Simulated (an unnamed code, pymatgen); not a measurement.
## Powder pattern of Ni₃Sn₂O₂

Space group R-3m (no. 166), a = 5.3310 Å, c = 12.1598 Å.

| site | atom | x | y | z |
| --- | --- | --- | --- | --- |
| 3a | Sn | 0 | 0 | 0 |
| 3b | Sn | 1/3 | 2/3 | 1/6 |
| 9e | Ni | 1/6 | 1/3 | 1/3 |
| 6c | O | 1/3 | 2/3 | 0.4236 |

The structure is made up (other elements in a known structure type) and was relaxed with DFT (PBEsol) in that symmetry; it need not be stable.

Predict the lines for Cu Kα (mean) X-rays, λ = 1.54184 Å, 10° to 70° (lines of intensity 0.5 or more), with no thermal factor.

```csv
2θ (°),d (Å),I,hkl
20.578,4.3162,16.5,101
21.929,4.0533,42.4,003
24.206,3.6769,49.4,012
33.623,2.6655,48.7,110
35.352,2.5390,42.1,104
39.745,2.2679,27.9,021
40.505,2.2271,6.5,113
41.860,2.1581,100.0,202
41.990,2.1517,2.1,015
44.716,2.0266,27.6,006
49.585,1.8384,79.3,024
53.015,1.7273,2.4,211
54.726,1.6773,11.8,122
54.833,1.6743,10.8,205
56.611,1.6258,1.3,107
57.091,1.6133,10.6,116
60.125,1.5389,8.4,300
61.248,1.5134,15.8,214
64.549,1.4437,6.6,018
64.801,1.4387,1.4,303
65.879,1.4178,1.0,125
67.479,1.3880,4.7,027
69.583,1.3511,1.7,009
```

The strongest lines are 202 at 41.86°, 024 at 49.59° and 012 at 24.21°. These are simulated lines (pymatgen; kinematic powder X-ray diffraction, neutral independent atoms without anomalous dispersion, Lorentz-polarisation factor of an unpolarised beam without monochromator). The library's third form-factor coefficient of Sn was corrected from 2.118 to 2.78. In this Laue class inequivalent planes fall at the same angle; a line is named by one strong member, which may differ between radiations.

Intensity goes as |F|² × multiplicity × Lorentz-polarisation factor, with F = Σ f exp(−B s²) × Σ exp 2πi(hx + ky + lz) over the elements, s = sin θ/λ (f in electrons):

| hkl | s (Å⁻¹) | Sn: f·T × phase sum | Ni: f·T × phase sum | O: f·T × phase sum | abs F | m | LP | I |
| --- | --- | --- | --- | --- | --- | --- | --- | --- |
| 202 | 0.232 | 38.48 × (6.00) | 21.03 × (9.00) | 5.10 × (-5.98) | 389.7 | 6 | 13.0 | 100.0 |
| 110 | 0.188 | 41.06 × (6.00) | 22.61 × (-3.00) | 5.83 × (6.00) | 213.5 | 6 | 21.1 | 48.7 |
| 113 | 0.225 | 38.89 × (0.00) | 21.29 × (-3.00) | 5.22 × (-0.78) | 67.9 | 12 | 14.0 | 6.5 |

For 202, |F| is 86 % of what all atoms in phase would give; for 113 it is 15 %.

Q: Which lines appear with neutrons of λ = 1.909 Å between 0° and 120°, and how strong are they (lines of intensity 0.5 or more; isotropic B of 1.17 Å² (Sn), 1.5 Å² (Ni) and 1.65 Å² (O))?

```csv
2θ (°),d (Å),I,hkl
25.553,4.3162,18.4,101
27.241,4.0533,48.6,003
30.092,3.6769,12.0,012
41.966,2.6655,13.7,110
44.165,2.5390,12.1,104
49.780,2.2679,50.5,021
50.756,2.2271,13.7,113
52.500,2.1581,47.6,202
52.668,2.1517,2.8,015
56.196,2.0266,14.3,006
62.556,1.8384,100.0,024
67.091,1.7273,5.6,211
69.372,1.6773,4.3,122
69.515,1.6743,30.4,205
71.901,1.6258,4.8,107
72.549,1.6133,3.7,116
76.667,1.5389,4.5,300
78.205,1.5134,8.5,214
82.772,1.4437,3.6,018
83.125,1.4387,5.6,303
84.635,1.4178,2.4,125
86.893,1.3880,14.2,027
89.897,1.3511,7.4,009
91.481,1.3328,53.3,220
97.103,1.2734,3.1,131
97.507,1.2695,47.9,208
97.860,1.2661,27.7,223
99.243,1.2530,2.2,312
101.669,1.2311,5.7,217
102.300,1.2256,2.0,306
104.753,1.2051,1.1,119
107.969,1.1801,5.7,134
108.532,1.1759,0.8,1 0 10
112.341,1.1490,13.8,401
112.775,1.1461,5.2,128
114.651,1.1339,15.1,042
114.798,1.1330,1.7,315
118.001,1.1135,30.5,226
```

The strongest lines are 024 at 62.56°, 220 at 91.48° and 021 at 49.78°. These are simulated lines (pymatgen; kinematic powder neutron diffraction, constant wavelength, bound coherent scattering lengths of natural elements, Lorentz factor 1/(sin² θ cos θ), nuclear scattering alone). In this Laue class inequivalent planes fall at the same angle; a line is named by one strong member, which may differ between radiations.

Scattering powers: Sn Z = 50, b = 6.225 fm, Ni Z = 28, b = 10.3 fm and O Z = 8, b = 5.803 fm.

Among the lines of one family that both lists hold, without thermal factors and against the in-phase sum, |F| of 009 gains most on going from X-rays to neutrons (I = 1.7 with X-rays, 7.4 with neutrons) and that of 006 loses most (27.6 and 14.3); the two scales and wavelengths differ, so compare d, not 2θ.

Run times and hardware (Ni3Sn2O2), all on 4 threads of Arm Neoverse V1, shared host:

| program | run | level | atoms | k-mesh | cutoff | wall time |
| --- | --- | --- | --- | --- | --- | --- |
| pymatgen | X-ray powder pattern | – | – | – | – | 1.5 s |
| pymatgen | neutron powder pattern | – | – | – | – | 1.4 s |
| unnamed code | cell relaxation | PBEsol, spin-polarised | 7 | 7×7×7 | 420 eV | 1.7 min |

[Logs are printed without paths, hosts, clocks, repeated set-up lines and the standing remarks that a program may print on its own settings, such as how far it seeks lower states.]

[A formula made up here can match a known compound.]
